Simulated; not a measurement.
# Isotope shift of the S–H stretch of interstitial hydrogen in zincblende MgS

Infrared spectroscopists identify a hydrogen line in a semiconductor by replacing the hydrogen with deuterium and seeing how far the line moves. To know where to look, they need a forecast for the new isotope. The case here is a positively charged hydrogen interstitial in zincblende MgS, a form known from thin epitaxial layers; the stable bulk form has the rocksalt structure. Three short rules are tried for deuterium, and two of them again for the positive muon, which behaves chemically as a very light hydrogen isotope. How close does each come to solving the dynamical matrix again with the new mass?

| quantity | symbol | value | unit | origin |
| --- | --- | --- | --- | --- |
| local mode | $\tilde\nu_1$ | 2590 | cm⁻¹ | computed [1] |
| highest mode of the host | $\tilde\nu_{\max}$ | 420.2 | cm⁻¹ | computed [1] |
| share of the squared mass-weighted amplitude on the H atom (recorded to two figures) | $p$ | 0.97 | – | computed [1] |
| its mass in the calculation | $m_1$ | 1.0080 | u | tabulated atomic mass |
| mass of the new isotope | $m_2$ | 2.0141 | u | tabulated isotope mass |
| mass of its nearest neighbour, S | $M$ | 32.06 | u | tabulated atomic mass |
| distance to that neighbour | $d$ | 1.351 | Å | computed [1] |
| a further mass (positive muon) | $m_3$ | 0.1134 | u | tabulated mass |

[1] Computed: unnamed code, plane-wave PAW DFT, r2SCAN; finite-displacement force constants among the atoms nearest to a defect, the others at rest.

Constants: 0.12398 meV per cm⁻¹.

## A student's solution (contains a mistake)

"The mode lies far above the host's vibrations and has a share $p=0.97$ on hydrogen. For deuterium I use the share rule:

$$\tilde\nu_2^{(p)}=\tilde\nu_1\left(\frac{m_1}{m_2}\right)^{p/2}=2590\ \mathrm{cm^{-1}}\times\left(\frac{1.0080}{2.0141}\right)^{0.97/2}=1851\ \mathrm{cm^{-1}}.$$

The zero-point energy of the mode therefore changes by

$$\Delta E_0=(1851-2590)\ \mathrm{cm^{-1}}\times0.12398\ \mathrm{meV/cm^{-1}}=-91.6\ \mathrm{meV}."$$

## Tutor's comment: the ground level lies half a quantum up

The wavenumber follows correctly from the share rule, but the energy change is twice too large. The lowest level of a harmonic oscillator lies at $hc\tilde\nu/2$ above the minimum. What the student found is the change of a whole quantum, which is the shift of the infrared fundamental.

A limiting case would have exposed the slip. In a rigid cage, an infinitely heavy isotope has $\tilde\nu=0$ and loses all its zero-point energy, $hc\tilde\nu_1/2$. The student's formula would remove $hc\tilde\nu_1$, more than was there.

## One set of force constants, three treatments of the mass

In the Born–Oppenheimer approximation the force constants $\Phi_{ij}$ depend on the electrons and the nuclear charges, not on the nuclear masses. In the harmonic approximation the modes follow from

$$\sum_j D_{ij}e_j=\omega^2e_i,\qquad D_{ij}=\frac{\Phi_{ij}}{\sqrt{m_im_j}},\qquad \tilde\nu=\frac{\omega}{2\pi c},$$

where $i$ and $j$ run over atoms and directions and $e$ is normalised to one.

**Rigid cage.** If only hydrogen moves, against a force constant $k$, then $\omega^2=k/m$ and $\tilde\nu\propto m^{-1/2}$.

**Diatomic.** The distance $d=1.351$ Å is a bond length, so hydrogen is attached to one sulfur atom and the mode is a stretch. Letting that sulfur recoil, but neglecting its ties to the lattice, gives $\omega^2=k/\mu$ with $\mu=mM/(m+M)$.

**Share rule.** Let $P$ select the hydrogen components of $e$, so that $p=e^{T}Pe$. A small change $\delta m$ of the hydrogen mass gives

$$\delta D=-\frac{\delta m}{2m}(PD+DP),\qquad \delta(\omega^2)=e^{T}\,\delta D\,e=-p\,\omega^2\frac{\delta m}{m},$$

and hence $d\ln\tilde\nu/d\ln m=-p/2$. This is exact for a small change. The student's power law adds the approximation that $p$ stays fixed all the way to the new mass.

The diatomic model implies a share of its own, $d\ln\mu/d\ln m=M/(m+M)$. For ordinary hydrogen,

$$p_d=\frac{32.06}{1.0080+32.06}=0.970,$$

which agrees with the computed share to the two figures used here.

## Deuterium

The starting line lies at $\lambda=10^4/2590=3.86$ µm, with the wavenumber in cm⁻¹. The rigid cage gives

$$\tilde\nu_2^{(0)}=2590\ \mathrm{cm^{-1}}\times\sqrt{\frac{1.0080}{2.0141}}=1832\ \mathrm{cm^{-1}},$$

and the diatomic rule

$$\tilde\nu_2^{(1)}=\tilde\nu_1\sqrt{\frac{m_1(m_2+M)}{m_2(m_1+M)}}
=2590\ \mathrm{cm^{-1}}\times\sqrt{\frac{1.0080\,(2.0141+32.06)}{2.0141\,(1.0080+32.06)}}$$

$$=2590\ \mathrm{cm^{-1}}\times\sqrt{\frac{34.35}{66.60}}=1860\ \mathrm{cm^{-1}}.$$

With the student's share-rule value, the corrected zero-point change is

$$\Delta E_0=\tfrac12(1851-2590)\ \mathrm{cm^{-1}}\times0.12398\ \mathrm{meV/cm^{-1}}=-45.8\ \mathrm{meV}.$$

This belongs to the stretch alone; hydrogen's motions across the bond add their own changes to the total for the defect.

## The positive muon

The muon has about a ninth of the mass of hydrogen and tests the rules much harder. The diatomic rule gives

$$\tilde\nu_3^{(1)}=2590\ \mathrm{cm^{-1}}\times\sqrt{\frac{1.0080\,(0.1134+32.06)}{0.1134\,(1.0080+32.06)}}
=2590\ \mathrm{cm^{-1}}\times\sqrt{\frac{32.43}{3.750}}=7617\ \mathrm{cm^{-1}},$$

and the share rule

$$\tilde\nu_3^{(p)}=2590\ \mathrm{cm^{-1}}\times\left(\frac{1.0080}{0.1134}\right)^{0.97/2}=7473\ \mathrm{cm^{-1}}.$$

| quantity | this estimate | held against | unit | estimate less reference |
| --- | --- | --- | --- | --- |
| rigid cage against the dynamical matrix with the new mass | 1832 | 1859 (a) | cm⁻¹ | −27 (−1.5 %) |
| diatomic against the dynamical matrix with the new mass | 1860 | 1859 (a) | cm⁻¹ | +1.0 (+0.1 %) |
| share rule against the dynamical matrix with the new mass | 1851 | 1859 (a) | cm⁻¹ | −8.0 (−0.4 %) |
| diatomic, further mass | 7617 | 7621 (a) | cm⁻¹ | −4.0 (−0.1 %) |
| share rule, further mass | 7473 | 7621 (a) | cm⁻¹ | −150 (−1.9 %) |

(a) Full calculation, as in [1].

## Recoil and a share that moves

The reference is a harmonic calculation with r2SCAN density-functional force constants, solved again with the new mass. It shares its force constants with the starting wavenumber, so the comparison tests how the rules treat the masses, not where a measured line would lie. The program also warned that the grid for the exchange-correlation term was coarser than advised for finite displacements. This leaves an error of unknown size in the force constants, and so in the wavenumbers themselves and in the zero-point change.

The diatomic rule agrees with it for deuterium to one unit in the last printed figure. For the muon it is 4 cm⁻¹ low, a miss of only about 0.1 %. It is the rule to use here.

The rigid cage puts deuterium 27 cm⁻¹ too low because it forbids the sulfur to recoil. The diatomic rule shows this directly: allowing the recoil raises the estimate by 28 cm⁻¹.

The share rule is low for both isotopes, by 8 cm⁻¹ for deuterium and by about 150 cm⁻¹ for the muon. The main cause is the fixed share. In the diatomic model the share $M/(m+M)$ falls to about 0.94 for deuterium, so the true drop in wavenumber is smaller than the rule says. It rises to almost one for the muon, so the true climb is larger. Rounding $p$ to two figures matters less: it can move the results by about 3 cm⁻¹ and 40 cm⁻¹ respectively. In the zero-point energy, the deuterium miss makes the drop about half a meV too large.

## Where the rules hold, and what replaces them

**Mass.** The share rule suits small changes of mass. For deuterium it is still good to half a percent; for a change as large as that to the muon, the diatomic rule or a new solution of the dynamical matrix should replace it.

**Coupling to the host.** The diatomic rule needs a hydrogen bonded to one neighbour and a mode well above the host's highest, here 420.2 cm⁻¹. That figure belongs to the crystal without the defect. The method described in [1] lets only the atoms around the hydrogen move and cannot supply it; the host calculation is left out of that description. The rule needs no more than a wide gap, and the deuterium mode is still more than four times higher. A mode that came down into the host's range would spread over many atoms and require the dynamics of the whole lattice. Hydrogen held equally by several neighbours would have no single partner mass $M$.

**Amplitude.** Anharmonicity lowers stretch fundamentals, and most for the lightest mass, whose vibration reaches furthest from the minimum. The muon's value is therefore a test of the mass rules rather than a forecast of a line; a forecast needs the quantum levels in the full, anharmonic potential.

**Temperature.** The quantum of the hydrogen stretch is about 0.3 eV, more than ten times the thermal energy at room temperature, so the mode stays in its ground level. On heating, coupling to the host's vibrations shifts and broadens the line. Once hydrogen hops readily between sites, diffusion takes the place of vibration about one fixed position.

Measured cost of this study's runs, whether or not they are used above, on shared hosts:

| run | level | formula | atoms | charge | k-mesh | cutoff | hardware | wall time |
| --- | --- | --- | --- | --- | --- | --- | --- | --- |
| DFPT phonons | PBEsol | MgS | 2 | 0 | 7×7×7 | 420 eV | 4 threads of Arm Neoverse V2 | 7.7 s |
| cell relaxation | r2SCAN | MgS | 2 | 0 | 9×9×9 | 500 eV | 4 threads of Arm Neoverse V1 | 3.1 s |
| SCF | r2SCAN | MgS | 2 | 0 | 9×9×9 | 500 eV | 4 threads of Intel Xeon Platinum 8488C (Sapphire Rapids) | 0.65 s |
| SCF | r2SCAN | MgS | 54 | 0 | 1×1×1 | 500 eV | 4 threads of Intel Xeon Platinum 8488C (Sapphire Rapids) | 4.8 s |
| relaxation of atoms | r2SCAN | Mg27HS27 | 55 | +1 | 1×1×1 | 500 eV | 4 threads of Intel Xeon Platinum 8488C (Sapphire Rapids) | 2.7 min |
| phonons of some atoms, from a saved state | r2SCAN | Mg27HS27 | 55 | +1 | 1×1×1 | 500 eV | 4 threads of Intel Xeon Platinum 8488C (Sapphire Rapids) | 3.4 min |

Each time is that of one step. Some steps read the files of earlier runs, which need not all be listed here.
